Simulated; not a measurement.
# Simulated STM of NCCN on Mg(0001), hcp site, part 3 of 4

What would an STM show on NCCN on Mg(0001), hcp site at several biases?

Plane-wave DFT, PBE-D3(BJ), built-in PAW (the session's first sound run).

So far, work function, upper face (eV): step 2 (relaxation) 4.49.

### 3. Images and spectra (continued)

Level of this step: plane-wave DFT, PBE-D3(BJ), built-in PAW; Tersoff-Hamann images.

Band density in the ca plane at fractional y = 0.327, with atoms of Mg and N within 0.2 Å of it.

Values in Å⁻³, 13 rows by 16 columns, each cell a mean:
```
0.01 0.02 0.02 0.03 0.03 0.03 0.03 0.02 0.01 0.00 0.00 0.00 0.00 0.00 0.00 0.00
0.01 0.03 0.03 0.03 0.03 0.03 0.03 0.04 0.02 0.01 0.00 0.00 0.00 0.00 0.00 0.00
0.01 0.03 0.03 0.03 0.03 0.03 0.03 0.04 0.03 0.01 0.00 0.00 0.00 0.00 0.00 0.00
0.01 0.02 0.02 0.02 0.04 0.04 0.03 0.02 0.02 0.01 0.00 0.00 0.00 0.00 0.00 0.00
0.01 0.02 0.02 0.02 0.03 0.04 0.03 0.02 0.02 0.01 0.00 0.00 0.00 0.00 0.00 0.00
0.01 0.03 0.03 0.03 0.03 0.03 0.03 0.03 0.03 0.01 0.00 0.00 0.00 0.00 0.00 0.00
0.01 0.03 0.03 0.03 0.03 0.02 0.03 0.04 0.03 0.01 0.00 0.00 0.00 0.00 0.00 0.00
0.01 0.02 0.02 0.03 0.04 0.03 0.03 0.03 0.02 0.03 0.02 0.00 0.00 0.00 0.00 0.00
0.01 0.02 0.03 0.03 0.04 0.03 0.02 0.02 0.01 0.09 0.17 0.01 0.00 0.00 0.00 0.00
0.01 0.02 0.02 0.03 0.04 0.03 0.02 0.02 0.01 0.02 0.08 0.01 0.00 0.00 0.00 0.00
0.01 0.03 0.03 0.03 0.03 0.03 0.03 0.04 0.06 0.03 0.01 0.00 0.00 0.00 0.00 0.00
0.01 0.03 0.03 0.03 0.03 0.03 0.03 0.03 0.06 0.02 0.00 0.00 0.00 0.00 0.00 0.00
0.01 0.02 0.02 0.03 0.03 0.04 0.03 0.02 0.01 0.01 0.00 0.00 0.00 0.00 0.00 0.00
```
Columns run along c (16.0 Å, from fractional 0.25 to 0.89 of the cell), rows up along a (9.6 Å). Atoms in or near the plane, at fractional coordinates: Mg at (0.34, 0.00), Mg at (0.34, 0.33), Mg at (0.34, 0.67), Mg at (0.54, 0.98), Mg at (0.55, 0.33), Mg at (0.54, 0.66), N at (0.65, 0.33).

By hand: a state at energy E under a flat barrier decays with κ = 0.512 √(barrier in eV) Å⁻¹. For the window at +0.2 V the mean barrier is 4.50 − (+0.10) = 4.40 eV, so κ = 1.07 Å⁻¹ for states at the zone centre; the fit gives 1.19 Å⁻¹. It is larger, as for states with momentum along the surface, which decay faster.

Over the biases and setpoints the corrugation runs from 0.35 to 1.0 Å.

### 4. Another functional: hamiltonian.xc = "r2scan"

This step: plane-wave DFT, r2SCAN, built-in PAW; Tersoff-Hamann images, but for the change named below.

The geometry is kept and the functional is r2SCAN; other changes against the main runs: but for the change named below files, cutoff 420 → 500 and no dispersion term, which doesn't act on the electrons.

The input, input.yaml:

```yaml
crystal:
  lattice:
    - [9.63, 0.0, 0.0]
    - [4.815, 8.3398246384, 0.0]
    - [0.0, 0.0, 25.11304]
  atoms:
    - { symbol: Mg, position: [0.0, 0.0, 0.338469576] }
    - { symbol: Mg, position: [0.0, 0.33333333, 0.338469576] }
    - { symbol: Mg, position: [0.0, 0.66666667, 0.338469576] }
    - { symbol: Mg, position: [0.33333333, 0.0, 0.338469576] }
    - { symbol: Mg, position: [0.33333333, 0.33333333, 0.338469576] }
    - { symbol: Mg, position: [0.33333333, 0.66666667, 0.338469576] }
    - { symbol: Mg, position: [0.66666667, 0.0, 0.338469576] }
    - { symbol: Mg, position: [0.66666667, 0.33333333, 0.338469576] }
    - { symbol: Mg, position: [0.66666667, 0.66666667, 0.338469576] }
    - { symbol: Mg, position: [0.2226072996, 0.2226072996, 0.4387772608] }
    - { symbol: Mg, position: [0.2228690501, 0.5508267832, 0.443056342] }
    - { symbol: Mg, position: [0.2198609128, 0.8886760895, 0.4409729129] }
    - { symbol: Mg, position: [0.5508267832, 0.2228690501, 0.443056342] }
    - { symbol: Mg, position: [0.5560642615, 0.5560642615, 0.4413365282] }
    - { symbol: Mg, position: [0.5578006847, 0.8889133667, 0.4409048669] }
    - { symbol: Mg, position: [0.8886760895, 0.2198609128, 0.4409729129] }
    - { symbol: Mg, position: [0.8889133667, 0.5578006847, 0.4409048669] }
    - { symbol: Mg, position: [0.8920955126, 0.8920955126, 0.4424801647] }
    - { symbol: Mg, position: [0.0108740229, 0.0108740229, 0.5529797265] }
    - { symbol: Mg, position: [-0.0157285907, 0.3441813256, 0.5391254939] }
    - { symbol: Mg, position: [-0.0013855755, 0.6748623777, 0.5439564428] }
    - { symbol: Mg, position: [0.3441813256, -0.0157285907, 0.5391254939] }
    - { symbol: Mg, position: [0.3318313238, 0.3318313238, 0.5511725381] }
    - { symbol: Mg, position: [0.3343572438, 0.6612301599, 0.5431452237] }
    - { symbol: Mg, position: [0.6748623777, -0.0013855755, 0.5439564428] }
    - { symbol: Mg, position: [0.6612301599, 0.3343572438, 0.5431452237] }
    - { symbol: Mg, position: [0.666863196, 0.666863196, 0.5450338617] }
    - { symbol: "N", position: [0.326838027, 0.326838027, 0.6469487087] }
    - { symbol: C, position: [0.2589753351, 0.2589753351, 0.6310793542] }
    - { symbol: C, position: [0.2016328032, 0.2016328032, 0.5901527271] }
    - { symbol: "N", position: [0.1220857281, 0.1220857281, 0.5845549372] }
kpoints:
  mp_grid: { grid: [6, 6, 1] }
hamiltonian:
  xc: r2scan
scf:
  occupations: { method: fermi_dirac, width: 0.05 }
  convergence: { dr2_threshold: 1.0e-09 }
  n_extra_bands: 55
efield:
  axis: 3
  dipole_correction: true
  ramp_position: 0.97
  ramp_width: 0.06
output:
  band_densities: [{ e_range: [-0.7, 0] }, { e_range: [0, 0.7] }]
  write_potential: true
  write_density: true
  volumetric_format: npy
```

Launch:

```bash
$ dft run input.yaml --threads 4 --pin off --max-ram 12288MiB --backend cpu --events-out ev --progress --plain --runs-dir out
```

Numbers of over 12 decimals in the logs are rounded to 6 here.

The program printed:

```text
[...]
Crystal: 31 atoms, lattice volume = 2016.891 Å³
Basis set: ecut = 500 eV, 51241 PW (Γ), exchange–correlation on 288×288×768 points (64 copies of the dense FFT grid, shifted against one another)
Bands: 199, of which v1, the nominal top of the filled ones, is band 144 counted from 1 (143 counted from 0)
Symmetry: 2 space group operations
[...]
k-points: 13 of 36 (time reversal used)
[...]
SCF iter   1: F=—  HF=-53277.591146 eV  |F-HF|=—  |Δ(HF+E_count)|=         —  Δρ=5.08e-3  dr2=7.96e-1  dr2_τ=5.84e-1  ethr=1.77e-3  p=-0.374 e·Å  D=-3.36e-2 V/Å  ΔV_dip=0.84 eV  dr2_dipole=1.74e-1  V_vac-E_F(+/−)=4.59/3.75 eV  ⟨swp⟩=9.6  Hψ=12834  notcnv=0  defer=282
[...]
SCF iter  11: F=-53277.681302 eV  HF=-53277.681302 eV  |F-HF|=2.91e-11  |Δ(HF+E_count)|=  8.29e-10  Δρ=2.27e-8  dr2=1.21e-11  dr2_τ=9.35e-13  ethr=1.00e-12  p=-0.324 e·Å  D=-2.91e-2 V/Å  ΔV_dip=0.73 eV  dr2_dipole=6.99e-14  V_vac-E_F(+/−)=4.57/3.84 eV  ⟨swp⟩=3.9  Hψ=6534  notcnv=0
SCF 1 converged in 11 iterations: F = -53277.681302 eV  dr2 = 1.21e-11
[...]
WARN: The input density's exchange-correlation potential varies sharply where the density is thin. Do not read a vacuum level from v_tot or v_xc, or from such a field of the output density. On a cell that repeats whose density bears no net charge and no dipole along the vacuum's axis use v_es (v_loc + v_h of the components); under efield.dipole_correction with no amplitude use v_es + v_field, which holds any external [...]
SCF converged after 11 iterations
an eigenvalue changed by more than its tolerance at an iteration that met the thresholds in force, so the SCF went on 1 time: the last check found none over its tolerance
Free energy (F): -53277.681302 eV
[...]
Internal energy: -53277.562644 eV  (E = F + TS)
E sigma→0 (E₀):  -53277.621973 eV
Entropy (-TS):   -0.118658 eV (-3.828 meV/atom)
Fermi energy:    -0.950086 eV
Dipole field:    D = -0.029079 V/Å  (p = -0.324115 e·Å, saw-weighted, corrected)
Work function:   Φ+ = 4.5699 eV   Φ− = 3.8396 eV
[...]
--- Band table (eV; the first three rows and the last of 13) ---
  k-point 0: bands = [... 140 lower, -1.1827, -1.1772, -1.1543, -1.1129, -0.8731, -0.7194, -0.6185, -0.0724, ... 51 higher]
  k-point 1: bands = [... 140 lower, -1.3440, -1.2209, -1.0213, -0.9265, -0.7942, -0.4987, -0.4102, -0.1357, ... 51 higher]
  k-point 2: bands = [... 140 lower, -1.4649, -1.3058, -1.1152, -0.9743, -0.8117, -0.6739, -0.6216, -0.4148, ... 51 higher]
  k-point 12: bands = [... 140 lower, -1.1991, -1.1883, -1.1103, -0.9794, -0.8525, -0.8119, -0.7429, -0.3601, ... 51 higher]
--- Band densities, each state counted as filled ---
  window                                       electrons  max residual (eV)  cut levels
  e_range: [-0.7, 0]                            9.888889             9.9e-7           0
  e_range: [0, 0.7]                             8.333333             3.3e-4           0
```

It took 8.2 min on 4 threads of Arm Neoverse V1, shared host; peak memory 10 GiB.

Numbers from this step:

```yaml
energy_at_zero_smearing: -53277.6220 eV
work_function_upper_face: 4.570 eV
work_function_lower_face: 3.840 eV
dipole_along_the_normal: -0.3241 e·Å
decay_constant_at_minus_0p7_v: 1.233 Å⁻¹
decay_constant_at_plus_0p7_v: 1.206 Å⁻¹
step_between_the_vacuum_levels: 0.7303 eV
```

Tip height over the top atom over a1 and a2. Constant current at the density 1.321e-06 e/Å^3, sample bias -0.7 V.

Values in Å, 12 rows by 16 columns, each cell a mean:
```
2.84 2.78 2.73 2.70 2.69 2.74 2.83 2.89 2.95 2.99 3.02 3.04 3.03 3.01 2.96 2.91
2.93 2.88 2.84 2.81 2.81 2.83 2.88 2.93 2.99 3.03 3.06 3.07 3.07 3.06 3.02 2.98
2.98 2.95 2.91 2.88 2.88 2.89 2.93 2.97 3.02 3.06 3.08 3.09 3.09 3.08 3.05 3.02
3.01 3.00 2.97 2.94 2.90 2.90 2.93 2.97 3.02 3.06 3.09 3.10 3.09 3.08 3.05 3.03
3.01 3.05 3.07 3.05 2.96 2.88 2.86 2.91 2.98 3.03 3.06 3.08 3.07 3.06 3.03 3.01
2.98 3.06 3.18 3.21 3.13 2.98 2.80 2.79 2.88 2.96 3.01 3.03 3.03 3.01 2.98 2.96
2.90 2.99 3.18 3.30 3.32 3.22 2.96 2.77 2.77 2.86 2.94 2.97 2.97 2.95 2.91 2.88
2.80 2.88 3.05 3.21 3.35 3.36 3.25 3.08 2.89 2.85 2.88 2.91 2.91 2.88 2.82 2.78
2.65 2.75 2.90 3.02 3.21 3.32 3.36 3.30 3.14 3.00 2.91 2.90 2.88 2.85 2.77 2.68
2.57 2.57 2.74 2.87 2.99 3.12 3.25 3.29 3.23 3.12 3.00 2.94 2.89 2.85 2.77 2.69
2.64 2.56 2.54 2.66 2.82 2.90 3.01 3.10 3.13 3.10 3.03 2.98 2.93 2.89 2.82 2.75
2.74 2.67 2.59 2.56 2.65 2.75 2.85 2.91 2.98 3.01 3.02 3.01 2.98 2.95 2.89 2.82
```
Columns: a1 from 0 to 0.958; rows upwards: a2 from 0 to 0.958.

Tip height over the top atom over a1 and a2. Constant current at the density 1.579e-06 e/Å^3, sample bias +0.7 V.

Ten even steps from '0' (2.68 Å) to '9' (3.35 Å):
```
321100112222334444554443
332111111222233444444444
433221111222233344444444
443322222222333334444444
444433222222333333444445
554443322223333333344445
555544333233333333334444
556654433223333333333444
566666533222333333333344
467777643222233333333334
457888764211223333333333
356899975200122333333223
345799986410012233322222
334689998631012223222222
334568999864222222222222
344556899986543333222112
244555689998764333222111
234555568999976543322111
124566556899987644332110
012456555689987654432210
001245555567887665443211
000124444445677665443321
100012344334556655544332
210001223333344555544433
```
Columns: a1 from 0 to 0.958; rows upwards: a2 from 0 to 0.958.

The work function comes to 4.57 eV, +0.07 eV from the first level.

### 5. Another functional: hamiltonian.xc = "lda"

This step: plane-wave DFT, LDA, built-in PAW; Tersoff-Hamann images, but for the change named below.

The geometry is kept and the functional is LDA; other changes against the main runs: but for the change named below files and no dispersion term, which doesn't act on the electrons.

input.yaml: that of step 4 with these lines changed.

```diff
@@ -40,3 +40,3 @@
 hamiltonian:
-  xc: r2scan
+  xc: lda
 scf:
```

The program printed:

```text
[...]
Crystal: 31 atoms, lattice volume = 2016.891 Å³
Basis set: ecut = 420 eV, 39329 PW (Γ)
Bands: 199, of which v1, the nominal top of the filled ones, is band 144 counted from 1 (143 counted from 0)
Symmetry: 2 space group operations
[...]
k-points: 13 of 36 (time reversal used)
[...]
SCF iter   1: F=—  HF=-52568.245244 eV  |F-HF|=—  |Δ(HF+E_count)|=         —  Δρ=4.32e-3  dr2=7.45e-1  ethr=1.77e-3  p=-0.374 e·Å  D=-3.36e-2 V/Å  ΔV_dip=0.84 eV  dr2_dipole=1.54e-1  V_vac-E_F(+/−)=4.73/3.89 eV  ⟨swp⟩=10.2  Hψ=13200  notcnv=0  defer=275
[...]
SCF iter  10: F=-52568.095104 eV  HF=-52568.095104 eV  |F-HF|=5.09e-10  |Δ(HF+E_count)|=   1.08e-8  Δρ=8.19e-8  dr2=1.79e-10  ethr=1.00e-12  p=-0.367 e·Å  D=-3.29e-2 V/Å  ΔV_dip=0.83 eV  dr2_dipole=3.84e-13  V_vac-E_F(+/−)=4.69/3.87 eV  ⟨swp⟩=21.7  Hψ=13575  notcnv=0
SCF 1 converged in 10 iterations: F = -52568.095104 eV  dr2 = 1.79e-10
[...]
SCF converged after 10 iterations
Free energy (F): -52568.095104 eV
[...]
Internal energy: -52567.966741 eV  (E = F + TS)
E sigma→0 (E₀):  -52568.030922 eV
Entropy (-TS):   -0.128363 eV (-4.141 meV/atom)
Fermi energy:    -1.062392 eV
Dipole field:    D = -0.032912 V/Å  (p = -0.366834 e·Å, saw-weighted, corrected)
Work function:   Φ+ = 4.6949 eV   Φ− = 3.8684 eV
[...]
--- Band table (eV; the first three rows and the last of 13) ---
  k-point 0: bands = [... 140 lower, -1.3234, -1.3113, -1.2549, -1.1696, -0.9684, -0.8974, -0.7699, -0.2009, ... 51 higher]
  k-point 1: bands = [... 140 lower, -1.4601, -1.3334, -1.1278, -1.0290, -0.9169, -0.6490, -0.5489, -0.2861, ... 51 higher]
  k-point 2: bands = [... 140 lower, -1.5071, -1.3831, -1.2272, -1.0805, -0.9206, -0.8061, -0.7767, -0.5694, ... 51 higher]
  k-point 12: bands = [... 140 lower, -1.2849, -1.2846, -1.1805, -1.0887, -0.9615, -0.9365, -0.8567, -0.5355, ... 51 higher]
--- Band densities, each state counted as filled ---
  window                                       electrons  max residual (eV)  cut levels
  e_range: [-0.7, 0]                            9.888889             3.2e-6           0
  e_range: [0, 0.7]                             9.000000             4.5e-4           0
```

The job ended after 4.4 min (4 threads; peak memory 9.5 GiB).

Numbers from this step:

| Item | Value |
| --- | --- |
| energy at zero smearing | -52568.0309 eV |
| work function, upper face | 4.695 eV |
| work function, lower face | 3.868 eV |
| dipole along the normal | -0.3668 e·Å |
| decay constant at -0.7 V | 1.238 Å⁻¹ |
| decay constant at +0.7 V | 1.214 Å⁻¹ |
| step between the vacuum levels | 0.8265 eV |

Tip height over the top atom over a1 and a2. Constant current at the density 1.518e-06 e/Å^3, sample bias -0.7 V.

Values in Å, 12 rows by 16 columns, each cell a mean:
```
2.81 2.76 2.71 2.67 2.67 2.72 2.81 2.88 2.94 2.98 3.01 3.02 3.00 2.98 2.92 2.87
2.89 2.85 2.80 2.78 2.77 2.79 2.84 2.90 2.96 3.00 3.03 3.05 3.04 3.03 2.99 2.95
2.95 2.92 2.87 2.85 2.83 2.84 2.88 2.93 2.98 3.02 3.05 3.07 3.07 3.05 3.03 3.00
3.00 2.99 2.96 2.92 2.87 2.85 2.88 2.92 2.98 3.02 3.05 3.07 3.07 3.05 3.03 3.01
3.02 3.07 3.10 3.07 2.97 2.87 2.83 2.87 2.94 2.98 3.02 3.04 3.04 3.03 3.01 3.00
3.00 3.10 3.22 3.25 3.17 3.02 2.80 2.76 2.84 2.91 2.97 2.99 2.99 2.98 2.96 2.95
2.91 3.03 3.22 3.33 3.35 3.26 3.01 2.79 2.75 2.82 2.89 2.92 2.92 2.91 2.88 2.87
2.81 2.91 3.09 3.24 3.38 3.39 3.29 3.13 2.91 2.84 2.85 2.86 2.86 2.84 2.79 2.76
2.67 2.79 2.95 3.06 3.23 3.35 3.39 3.34 3.18 3.03 2.90 2.86 2.84 2.80 2.73 2.67
2.58 2.61 2.79 2.92 3.03 3.15 3.29 3.32 3.27 3.16 3.01 2.92 2.85 2.81 2.74 2.67
2.64 2.57 2.58 2.71 2.86 2.94 3.05 3.14 3.17 3.13 3.05 2.97 2.90 2.85 2.79 2.73
2.72 2.67 2.60 2.58 2.67 2.77 2.87 2.93 3.00 3.03 3.02 3.00 2.95 2.91 2.85 2.79
```
Columns: a1 from 0 to 0.958; rows upwards: a2 from 0 to 0.958.

Tip height over the top atom over a1 and a2. Constant current at the density 1.821e-06 e/Å^3, sample bias +0.7 V.

Ten even steps from '0' (2.69 Å) to '9' (3.37 Å):
```
211000112222333444444333
321100011222223334444433
332111111122223333344443
333221111122222333334444
433322211222222333333444
444332222222222333333344
444443222222223333333344
455554322222222333333334
456665432222222333333334
456777542111222223222333
456788763211122222222223
346799875310112222222223
345789987420011222222222
345689998642111222222222
344568999864321222221122
345567899987532222211112
345666689998764322211111
235666668999875432221101
124666667899987543221100
013566666688987654322100
001356665567777654332110
000134555455666654433211
000012344444455554433321
100001233333344444443332
```
Columns: a1 from 0 to 0.958; rows upwards: a2 from 0 to 0.958.

The work function comes to 4.69 eV, +0.20 eV from the first level.

[end of part 3 of 4]

[Logs are printed without paths, hosts, clocks, repeated set-up lines and the standing remarks that a program may print on its own settings, such as how far it seeks lower states.]

[Hosts, paths, dates, database ids (printed as entryN), source tags and the programs' standing remarks are cut or masked in the printed files.]
